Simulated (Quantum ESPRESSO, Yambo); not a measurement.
Planning a run of Yambo 5.3.0 on MoSeS (2H monolayer (Janus)). The input:

```
HF_and_locXC
gw0
dyson
cohsex
em1s
rim_cut
rim_w
RandQpts= 3000000
RandGvec= 100 RL
CUTGeo= "slab z"
RandGvecW= 9 RL
EXXRLvcs= 78 Ry
VXCRLvcs= 312 Ry
Chimod= "HARTREE"
% BndsRnXs
 1 | 108 |
%
NGsBlkXs= 9.5 Ry
% LongDrXs
 1 | 1 | 0 |
%
% GbndRnge
 1 | 108 |
%
DysSolver= "n"
ExtendOut
% QPkrange
 1 | 1 | 17 | 20 |
 12 | 12 | 17 | 20 |
%
```

```sh
OMP_NUM_THREADS=1 mpirun -n 4 yambo -F gw4.in -J gw4 -C gw4 > gw4.log
```

The stored states that it reads are on a 9×9×1 mesh. The cell holds 3 atoms: 1 Mo, 1 S and 1 Se. Its edges and angles: a = 3.252 Å, b = 3.252 Å, c = 16.000 Å, α = 90.0°, β = 90.0°, γ = 120.0°. Vacuum lies along c.

Question: Estimate wall time and host memory on 4 MPI ranks of Arm Neoverse V2, shared host.

It took 6.7 min; on shared hardware allow 3.3 min to 13 min. Peak host memory was 3.1 GiB.

The screening grows as filled bands × empty bands × pairs of k points, times the square of the screening basis for the matrix.

[Paths, hosts, dates, memory and timing lines, banners, echoed tables and standing remarks are left out of the program output.]

[Logs are printed without paths, hosts, clocks, repeated set-up lines and the standing remarks that a program may print on its own settings, such as how far it seeks lower states.]

[Runs of the session that timed out or met a known fault of the program may be left out.]

[Hosts, paths, dates, database ids (printed as entryN), source tags and the programs' standing remarks are cut or masked in the printed files.]

[This study's Quantum ESPRESSO runs used version 7.5.]
